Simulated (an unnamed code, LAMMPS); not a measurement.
# Glassy 88SiO2-4K2O-4Li2O-4MgO (mol %) (71 atoms): cost and accuracy of settings, part 2 of 3

One fixed geometry of glassy 88SiO2-4K2O-4Li2O-4MgO (mol %) (71 atoms) is solved on a ladder of settings. A setting counts as converged where the r.m.s. difference of forces stays under 1 % of the r.m.s. force.

unnamed code; Kohn-Sham DFT, PBE, PAW (set soft_2), plane waves.

The cell: 21 Si, 2 K, 2 Li, 1 Mg and 45 O. The quench rate of 10 K/ps is orders of magnitude faster than experiment. The network of bonds at the start is that of the classical potential that made the cell. Only the Γ point is sampled in the main run, in a cell whose shortest periodic width is 10 Å.

So far. Step 4 (Accuracy high): Forces differ from the reference by 0.011 meV/Å r.m.s., 0.001 % of their size, well within a tolerance of 1 %.

## (5) Cutoff 500 eV

The basis is enlarged, to see how much basis error the reference still holds. It goes from 420 to 500 eV.

input.yaml

```yaml
crystal:
  lattice:
    - [10.0747, 0.0, 0.0]
    - [0.0, 10.0747, 0.0]
    - [0.0, 0.0, 10.0747]
  atoms:
    [... the 71 atom lines of step 3 ...]
kpoints:
  mp_grid: { grid: [1, 1, 1] }
hamiltonian:
  xc: pbe
scf:
  occupations: { method: fermi_dirac, width: 0.05 }
output:
  forces: true
  stress: true
  populations: true
  dos:
    method: { smearing: { sigma: 0.15 } }
    de: 0.1
    projected: { site_lists: { K: [K], Li: [Li], Mg: [Mg], O: [O], Si: [Si] } }
  eigenvalues: true
basis:
  ecutwfc: "500 eV"
```

Command:

```
dft run input.yaml --threads 4 --pin off --max-ram 8192MiB --backend cpu --events-out ev --progress --plain --runs-dir out
```

The program printed:

```text
[...]
Crystal: 71 atoms, lattice volume = 1022.578 Å³
Basis set: ecut = 500 eV, 25821 PW (Γ), exchange–correlation on 150×150×150 points (8 copies of the dense FFT grid, shifted against one another)
Bands: 265, of which v1, the nominal top of the filled ones, is band 194 counted from 1 (193 counted from 0)
Symmetry: 1 space group operations
[...]
k-points: 1
[...]
SCF iter   1: F=—  HF=-44368.699962 eV  |F-HF|=—  |Δ(HF+E_count)|=         —  Δρ=2.22e-3  dr2=8.07e-2  ethr=1.77e-3  ⟨swp⟩=6.0  Hψ=1272  notcnv=0  defer=48
[...]
SCF iter   8: F=—  HF=-44368.686252 eV  |F-HF|=—  |Δ(HF+E_count)|=   6.34e-7  Δρ=6.05e-6  dr2=3.11e-7  ethr=3.82e-10  ⟨swp⟩=2.0  Hψ=369  notcnv=0  defer=66
SCF iter   9: F=-44368.686252 eV  HF=-44368.686252 eV  |F-HF|=1.50e-8  |Δ(HF+E_count)|=   5.55e-8  Δρ=1.61e-6  dr2=2.49e-8  ethr=2.58e-11  ⟨swp⟩=17.0  Hψ=1674  notcnv=0
SCF 1 converged in 9 iterations: F = -44368.686252 eV  dr2 = 2.49e-8
[...]
SCF converged after 9 iterations
Free energy (F): -44368.686252 eV
[...]
Internal energy: -44368.686252 eV  (E = F + TS)
E sigma→0 (E₀):  -44368.686252 eV
Fermi energy:    5.065043 eV
[...]
Σ components = -44368.686252   (vs F -44368.686252, Δ=0.00e0)
--- Forces (eV/Å), atoms counted from 1 ---
  atom   1  Si    -0.23279897    -0.90419224     1.68583606
  atom   2  Si    -1.34963106    -3.15265908     1.20121510
  atom   3  Si     0.21559100     0.02274934    -1.26644813
  atom   4  Si    -1.45632464     1.07941194    -0.35709814
[...]
atom  71  O      2.54975500    -0.01460429    -0.74743342
  max |Σ_I F_I| component: 7.97e-5 eV/Å
--- Stress (GPa, compression-positive) ---
        5.377868      -0.824009       0.142669
       -0.824008       1.995761       1.557673
        0.142671       1.557672       2.749936
  P = ⅓ Tr σ = 3.3745 GPa (33.745 kbar)
--- Band table (eV) ---
[...]
--- Löwdin populations: 71 sites ---
  site symbol       q [e]
     0     Si      2.2035
     1     Si      2.2576
     2     Si      2.2153
[...]
70      O      6.8038
  spilling = 0.012720 (of n_electrons = 388.000000)
```

It took 29 s on 4 threads of Arm Neoverse N1, shared host; peak memory 1.4 GiB; 94 s of CPU time.

Forces differ from the reference by 0.48 meV/Å r.m.s., 0.041 % of their size, well within a tolerance of 1 %; the energy by -3.1 meV/atom.

## (6) Cutoff 350 eV

The basis is cut, and this run measures the price in accuracy. It goes from 420 to 350 eV.

Edit input.yaml of step 5 so:

```diff
@@ -18,3 +18,3 @@
   dos:
-    method: { smearing: { sigma: 0.15 } }
+    method: { smearing: { sigma: 0.08 } }
     de: 0.1
@@ -23,2 +23,2 @@
 basis:
-  ecutwfc: "500 eV"
+  ecutwfc: "350 eV"
```

The program printed:

```text
Warning: basis.ecutwfc = 350 eV is below the records' recommended 420 eV, and the density's cutoff is lower with it unless basis.ecutrho_ratio is high enough to keep the records' density cutoff: compare with a run at a higher cutoff
[...]
Crystal: 71 atoms, lattice volume = 1022.578 Å³
Basis set: ecut = 350 eV, 15275 PW (Γ), exchange–correlation on 128×128×128 points (8 copies of the dense FFT grid, shifted against one another)
Bands: 265, of which v1, the nominal top of the filled ones, is band 194 counted from 1 (193 counted from 0)
Symmetry: 1 space group operations
[...]
k-points: 1
[...]
SCF iter   1: F=—  HF=-44364.645906 eV  |F-HF|=—  |Δ(HF+E_count)|=         —  Δρ=5.50e-3  dr2=1.36e-1  ethr=1.77e-3  ⟨swp⟩=6.0  Hψ=1261  notcnv=0  defer=47
[...]
SCF iter   8: F=—  HF=-44364.655219 eV  |F-HF|=—  |Δ(HF+E_count)|=   2.18e-7  Δρ=5.89e-6  dr2=2.82e-7  ethr=8.15e-10  ⟨swp⟩=2.0  Hψ=369  notcnv=0  defer=66
SCF iter   9: F=-44364.655219 eV  HF=-44364.655219 eV  |F-HF|=3.42e-8  |Δ(HF+E_count)|=   2.14e-7  Δρ=2.77e-6  dr2=5.92e-8  ethr=2.58e-11  ⟨swp⟩=17.0  Hψ=1668  notcnv=0
SCF 1 converged in 9 iterations: F = -44364.655219 eV  dr2 = 5.92e-8
[...]
SCF converged after 9 iterations
Free energy (F): -44364.655219 eV
[...]
Internal energy: -44364.655219 eV  (E = F + TS)
E sigma→0 (E₀):  -44364.655219 eV
Fermi energy:    5.059275 eV
[...]
Σ components = -44364.655219   (vs F -44364.655219, Δ=0.00e0)
--- Forces (eV/Å), atoms counted from 1 ---
  atom   1  Si    -0.23221403    -0.90489936     1.69073141
  atom   2  Si    -1.34365929    -3.16728454     1.20657385
  atom   3  Si     0.21034502     0.02267000    -1.26445843
  atom   4  Si    -1.46125480     1.08762497    -0.35585728
[...]
atom  71  O      2.53846319    -0.00690174    -0.73804302
  max |Σ_I F_I| component: 1.21e-4 eV/Å
--- Stress (GPa, compression-positive) ---
        5.288396      -0.823022       0.130758
       -0.823020       1.918889       1.540419
        0.130759       1.540418       2.683814
  P = ⅓ Tr σ = 3.2970 GPa (32.970 kbar)
--- Band table (eV) ---
[...]
--- Löwdin populations: 71 sites ---
  site symbol       q [e]
     0     Si      2.1978
     1     Si      2.2520
     2     Si      2.2094
[...]
70      O      6.8096
  spilling = 0.012379 (of n_electrons = 388.000000)
```

The job ended after 19 s (4 threads; peak memory 0.94 GiB; 56 s of CPU time).

The program notes that the cutoff lies under the one recommended for these potentials.

Forces differ from the reference by 7.2 meV/Å r.m.s., 0.62 % of their size, within a tolerance of 1 %; the energy by +54 meV/atom, the pressure by -0.068 GPa and the gap by -0.0083 eV.

## (7) Support functions medium

With localised support functions most steps grow linearly with size, though the diagonalisation grows faster unless the density matrix is cut; this run measures error and cost at this size. Besides, the program derives a nominal cutoff of 464 eV for this run, against the reference's 420.

This step: Kohn-Sham DFT, PBE, PAW (set soft_2), localised support functions (medium) (unnamed code).

input.yaml, the sections that differ from step 6:

```yaml
scf:
  occupations: { method: fermi_dirac, width: 0.05 }
  eigensolver: { kind: { support_functions: { accuracy: medium } } }
  max_iter: 150
output:
  forces: true
  stress: true
  populations: true
  dos:
    method: { smearing: { sigma: 0.1 } }
    de: 0.1
    projected: { site_lists: { K: [K], Li: [Li], Mg: [Mg], O: [O], Si: [Si] } }
  eigenvalues: true
# crystal, kpoints, hamiltonian: as in step 6
# basis: removed
```

The program printed:

```text
Warning: scf.eigensolver.kind.support_functions: disabling space-group detection — the functions' gradient is summed over unrotated k-points, so no spatial operation reduces the k-mesh or symmetrises the density; time reversal is kept, so that k and −k are solved as one point where they differ and the mesh holds both, and exact exchange and, on two spinor components, a DFT+U term hold to it where the run has them: [...]
Warning: basis.ecutwfc = 464 eV, auto-derived: no grid that the accuracy of the support functions lays serves the files at the lower one that their records recommend; a deck with other species or settings can derive another value
settings of this run that can trade accuracy for cost: scf.eigensolver.kind.support_functions [...]
[...]
Crystal: 71 atoms, lattice volume = 1022.578 Å³
Basis set: ecut = 464 eV, 23127 PW (Γ), exchange–correlation on 150×150×150 points (8 copies of the dense FFT grid, shifted against one another)
Bands: 233, of which v1, the nominal top of the filled ones, is band 194 counted from 1 (193 counted from 0)
Symmetry: 1 space group operations
k-points: 1
[...]
SCF iter   1: F=—  HF=-44364.332835 eV  |F-HF|=—  |Δ(HF+E_count)|=         —  Δρ=1.08e-1  dr2=1.27e2  ethr=1.00e-1
[...]
SCF iter  13: F=—  HF=-44368.781835 eV  |F-HF|=—  |Δ(HF+E_count)|=   1.24e-3  Δρ=1.06e-5  dr2=2.24e-6  ethr=2.63e-9  κ⁻¹=2.0e-5(r=7)
SCF iter  14: F=-44368.783983 eV  HF=-44368.783983 eV  |F-HF|=1.26e-7  |Δ(HF+E_count)|=   2.15e-3  Δρ=6.53e-6  dr2=4.85e-7  ethr=5.78e-10
SCF 1 converged in 14 iterations: F = -44368.800274 eV  dr2 = 4.85e-7
[...]
output.dos: on the support functions the solved levels are converged up to 5.314 eV from the Fermi level, so that the curves end at 4.762 eV, below the run's highest bands: a larger scf.n_extra_bands or scf.max_iter (beside forces or a stress its default or more) can extend them
SCF converged after 14 iterations
Stability not checked: this state was not tested for a lower state beside it, because the mixer in use, unlike msr1, does not test its closes by its own steps (another_mixer; see scf.mixing.algorithm and scf.lower_state_search)
Free energy (F): -44368.800274 eV
[...]
Internal energy: -44368.800274 eV  (E = F + TS)
E sigma→0 (E₀):  -44368.800274 eV
Fermi energy:    5.064848 eV
[...]
Σ components = -44368.800274   (vs F -44368.800274, Δ=0.00e0)
--- Forces (eV/Å), atoms counted from 1 ---
  atom   1  Si    -0.23370622    -0.90450933     1.68677932
  atom   2  Si    -1.34943393    -3.15341697     1.20142605
  atom   3  Si     0.21531732     0.02338207    -1.26635730
  atom   4  Si    -1.45684204     1.07941089    -0.35760254
[...]
atom  71  O      2.55031406    -0.01364111    -0.74672669
  max |Σ_I F_I| component: 1.61e-3 eV/Å
--- Stress (GPa, compression-positive) ---
        5.366107      -0.824465       0.143505
       -0.824462       1.982504       1.558702
        0.143507       1.558701       2.736660
  P = ⅓ Tr σ = 3.3618 GPa (33.618 kbar)
--- Band table (eV) ---
[...]
--- Löwdin populations: 71 sites ---
  site symbol       q [e]
     0     Si      2.2032
     1     Si      2.2573
     2     Si      2.2150
[...]
70      O      6.8042
  spilling = 0.012699 (of n_electrons = 388.000000)
[...]
```

The job ended after 4.6 min (4 threads; peak memory 2.7 GiB; 16 min of CPU time).

The program notes that the band table was not solved further than the SCF left it and it switched symmetry off.

Keys that differ from the reference: support_functions.accuracy = "medium" and scf.max_iter = 150.

Forces differ from the reference by 0.55 meV/Å r.m.s., 0.047 % of their size, well within a tolerance of 1 %; the energy by -4.7 meV/atom. It took 4.6 min and 14 cycles; the reference's time can't be set against it, since the two runs asked for unlike analyses.

## (8) K-mesh 2×2×2

A denser mesh tests the sampling of the Brillouin zone.

This step: Kohn-Sham DFT, PBE, PAW (set soft_2), plane waves (unnamed code).

input.yaml, the sections that differ from step 7:

```yaml
kpoints:
  mp_grid: { grid: [2, 2, 2] }
scf:
  occupations: { method: fermi_dirac, width: 0.05 }
output:
  forces: true
  stress: true
  populations: true
  dos:
    method: { smearing: { sigma: 0.08 } }
    de: 0.1
    projected: { site_lists: { K: [K], Li: [Li], Mg: [Mg], O: [O], Si: [Si] } }
  eigenvalues: true
# crystal, hamiltonian: as in step 7
```

The program printed:

```text
[...]
Crystal: 71 atoms, lattice volume = 1022.578 Å³
Basis set: ecut = 420 eV, 20005 PW (Γ), exchange–correlation on 144×144×144 points (8 copies of the dense FFT grid, shifted against one another)
Bands: 265, of which v1, the nominal top of the filled ones, is band 194 counted from 1 (193 counted from 0)
Symmetry: 1 space group operations
[...]
k-points: 8
[...]
SCF iter   1: F=—  HF=-44368.558097 eV  |F-HF|=—  |Δ(HF+E_count)|=         —  Δρ=2.13e-3  dr2=8.21e-2  ethr=1.77e-3  ⟨swp⟩=6.0  Hψ=10150  notcnv=0  defer=398
[...]
SCF iter   8: F=—  HF=-44368.547278 eV  |F-HF|=—  |Δ(HF+E_count)|=   5.25e-7  Δρ=5.62e-6  dr2=2.69e-7  ethr=4.29e-10  ⟨swp⟩=2.0  Hψ=2947  notcnv=0  defer=524
SCF iter   9: F=-44368.547278 eV  HF=-44368.547278 eV  |F-HF|=1.34e-8  |Δ(HF+E_count)|=   7.90e-8  Δρ=1.52e-6  dr2=2.32e-8  ethr=2.58e-11  ⟨swp⟩=16.5  Hψ=13316  notcnv=0
SCF 1 converged in 9 iterations: F = -44368.547278 eV  dr2 = 2.32e-8
[...]
SCF converged after 9 iterations
Free energy (F): -44368.547278 eV
[...]
Internal energy: -44368.547278 eV  (E = F + TS)
E sigma→0 (E₀):  -44368.547278 eV
Fermi energy:    5.115131 eV
[...]
Σ components = -44368.547278   (vs F -44368.547278, Δ=0.00e0)
--- Forces (eV/Å), atoms counted from 1 ---
  atom   1  Si    -0.22294495    -0.90392496     1.68365202
  atom   2  Si    -1.34587019    -3.14695681     1.20034436
  atom   3  Si     0.21539052     0.02283549    -1.26060210
  atom   4  Si    -1.45500328     1.07986075    -0.35576076
[...]
atom  71  O      2.55796027    -0.02133964    -0.74265993
  max |Σ_I F_I| component: 9.69e-5 eV/Å
--- Stress (GPa, compression-positive) ---
        5.378017      -0.818653       0.140797
       -0.818652       1.987680       1.558239
        0.140799       1.558238       2.751746
  P = ⅓ Tr σ = 3.3725 GPa (33.725 kbar)
--- Band table (eV; the first three rows and the last of 8) ---
[...]
--- Löwdin populations: 71 sites ---
  site symbol       q [e]
     0     Si      2.2038
     1     Si      2.2567
     2     Si      2.2145
[...]
70      O      6.8045
  spilling = 0.012657 (of n_electrons = 388.000000)
```

Wall time 2.7 min (4 threads); peak memory 5.5 GiB; 11 min of CPU time.

Forces differ from the reference by 5.6 meV/Å r.m.s., 0.48 % of their size, within a tolerance of 1 %; the energy by -1.1 meV/atom and the gap by -0.0064 eV. It took 2.7 min and 9 cycles; the reference's time can't be set against it, since the two runs asked for unlike analyses.

## (9) Functional r2SCAN (500 eV)

The meta-GGA r2SCAN uses the kinetic energy density as well as the density and its gradient. Besides, the cutoff goes from 420 to 500 eV.

This step: Kohn-Sham DFT, r2SCAN, PAW (set soft_2), plane waves (unnamed code).

input.yaml, the sections that differ from step 8:

```yaml
kpoints:
  mp_grid: { grid: [1, 1, 1] }
hamiltonian:
  xc: r2scan
output:
  forces: true
  stress: true
  populations: intrinsic
  dos:
    method: { smearing: { sigma: 0.15 } }
    de: 0.1
    projected: { site_lists: { K: [K], Li: [Li], Mg: [Mg], O: [O], Si: [Si] } }
  eigenvalues: true
# crystal, scf: as in step 8
```

The program printed:

```text
[...]
Crystal: 71 atoms, lattice volume = 1022.578 Å³
Basis set: ecut = 500 eV, 25821 PW (Γ), exchange–correlation on 300×300×300 points (64 copies of the dense FFT grid, shifted against one another)
Bands: 265, of which v1, the nominal top of the filled ones, is band 194 counted from 1 (193 counted from 0)
Symmetry: 1 space group operations
[...]
k-points: 1
[...]
SCF iter   1: F=—  HF=-44509.958935 eV  |F-HF|=—  |Δ(HF+E_count)|=         —  Δρ=7.09e-3  dr2=5.52e-1  dr2_τ=5.68e0  ethr=1.77e-3  ⟨swp⟩=6.0  Hψ=1265  notcnv=0  defer=60
[...]
SCF iter   8: F=—  HF=-44511.815399 eV  |F-HF|=—  |Δ(HF+E_count)|=   3.87e-6  Δρ=1.03e-5  dr2=1.11e-6  dr2_τ=8.34e-8  ethr=1.06e-9  ⟨swp⟩=2.0  Hψ=390  notcnv=0  defer=66
SCF iter   9: F=-44511.815400 eV  HF=-44511.815399 eV  |F-HF|=6.52e-8  |Δ(HF+E_count)|=   2.03e-7  Δρ=2.57e-6  dr2=8.24e-8  dr2_τ=5.27e-9  ethr=2.58e-11  ⟨swp⟩=15.0  Hψ=2102  notcnv=0
SCF 1 converged in 9 iterations: F = -44511.815400 eV  dr2 = 8.24e-8
[...]
SCF converged after 9 iterations
Free energy (F): -44511.815400 eV
[...]
Internal energy: -44511.815400 eV  (E = F + TS)
E sigma→0 (E₀):  -44511.815400 eV
Fermi energy:    4.958251 eV
[...]
Σ components = -44511.815400   (vs F -44511.815400, Δ=0.00e0)
--- Forces (eV/Å), atoms counted from 1 ---
  atom   1  Si    -0.27944664    -0.86153067     1.74830523
  atom   2  Si    -1.40123793    -3.21622709     1.28495746
  atom   3  Si     0.25566270     0.03928590    -1.23756389
  atom   4  Si    -1.52859210     1.03704198    -0.34855458
[...]
atom  71  O      2.45404254     0.19399466    -0.56618808
  max |Σ_I F_I| component: 2.90e-4 eV/Å
--- Stress (GPa, compression-positive) ---
        1.138450      -0.862205       0.197978
       -0.862195      -2.380516       1.721130
        0.197976       1.721134      -1.741969
  P = ⅓ Tr σ = -0.9947 GPa (-9.947 kbar)
--- Band table (eV) ---
[...]
--- intrinsic populations: 71 sites ---
  site symbol       q [e]
     0     Si      2.1525
     1     Si      2.2071
     2     Si      2.1639
[...]
70      O      6.9394
  spilling = -0.000000 (of n_electrons = 388.000000)
```

Run time: 66 s. Hardware: 4 threads; peak memory 2.5 GiB; 3.8 min of CPU time.

Forces differ from the reference by 123 meV/Å r.m.s., 11 % of their size; the pressure by -4.4 GPa and the gap by +0.55 eV. It took 66 s and 9 cycles; the reference's time can't be set against it, since the two runs asked for unlike analyses.

## (10) Functional RPBE

This functional strengthens the gradient correction of exchange, which tends to weaken binding against PBE.

This step: Kohn-Sham DFT, RPBE, PAW (set soft_2), plane waves (unnamed code).

input.yaml, the sections that differ from step 9:

```yaml
hamiltonian:
  xc: rpbe
output:
  forces: true
  stress: true
  populations: true
  dos:
    method: { smearing: { sigma: 0.08 } }
    de: 0.1
    projected: { site_lists: { K: [K], Li: [Li], Mg: [Mg], O: [O], Si: [Si] } }
  eigenvalues: true
# crystal, kpoints, scf: as in step 9
```

The program printed:

```text
[...]
Crystal: 71 atoms, lattice volume = 1022.578 Å³
Basis set: ecut = 420 eV, 20005 PW (Γ), exchange–correlation on 144×144×144 points (8 copies of the dense FFT grid, shifted against one another)
Bands: 265, of which v1, the nominal top of the filled ones, is band 194 counted from 1 (193 counted from 0)
Symmetry: 1 space group operations
[...]
k-points: 1
[...]
SCF iter   1: F=—  HF=-44524.977441 eV  |F-HF|=—  |Δ(HF+E_count)|=         —  Δρ=3.71e-3  dr2=1.75e-1  ethr=1.77e-3  ⟨swp⟩=6.0  Hψ=1270  notcnv=0  defer=49
[...]
SCF iter   8: F=—  HF=-44524.950585 eV  |F-HF|=—  |Δ(HF+E_count)|=   4.11e-7  Δρ=5.53e-6  dr2=2.50e-7  ethr=6.21e-10  ⟨swp⟩=2.0  Hψ=358  notcnv=0  defer=66
SCF iter   9: F=-44524.950586 eV  HF=-44524.950586 eV  |F-HF|=2.71e-9  |Δ(HF+E_count)|=   1.72e-7  Δρ=1.82e-6  dr2=2.84e-8  ethr=2.58e-11  ⟨swp⟩=16.0  Hψ=1693  notcnv=0
SCF 1 converged in 9 iterations: F = -44524.950586 eV  dr2 = 2.84e-8
[...]
SCF converged after 9 iterations
Free energy (F): -44524.950586 eV
[...]
Internal energy: -44524.950586 eV  (E = F + TS)
E sigma→0 (E₀):  -44524.950586 eV
Fermi energy:    5.312932 eV
[...]
Σ components = -44524.950586   (vs F -44524.950586, Δ=0.00e0)
--- Forces (eV/Å), atoms counted from 1 ---
  atom   1  Si    -0.21381858    -0.94090895     1.68285445
  atom   2  Si    -1.37806152    -3.18514901     1.20781858
  atom   3  Si     0.21923427    -0.00085751    -1.29000011
  atom   4  Si    -1.44954127     1.10483486    -0.37790215
[...]
atom  71  O      2.64606937    -0.09819432    -0.86736341
  max |Σ_I F_I| component: 1.27e-4 eV/Å
--- Stress (GPa, compression-positive) ---
        8.177872      -0.825064       0.112818
       -0.825062       4.831102       1.518824
        0.112821       1.518822       5.614132
  P = ⅓ Tr σ = 6.2077 GPa (62.077 kbar)
--- Band table (eV) ---
[...]
--- Löwdin populations: 71 sites ---
  site symbol       q [e]
     0     Si      2.1832
     1     Si      2.2380
     2     Si      2.1952
[...]
70      O      6.8140
  spilling = 0.012602 (of n_electrons = 388.000000)
```

Run time: 25 s. Hardware: 4 threads; peak memory 1.2 GiB; 77 s of CPU time.

Forces differ from the reference by 63 meV/Å r.m.s., 5.4 % of their size; the pressure by +2.8 GPa and the gap by +0.12 eV.

[end of part 2 of 3]

[Logs are printed without paths, hosts, clocks, repeated set-up lines and the standing remarks that a program may print on its own settings, such as how far it seeks lower states.]

[Hosts, paths, dates, database ids (printed as entryN), source tags and the programs' standing remarks are cut or masked in the printed files.]
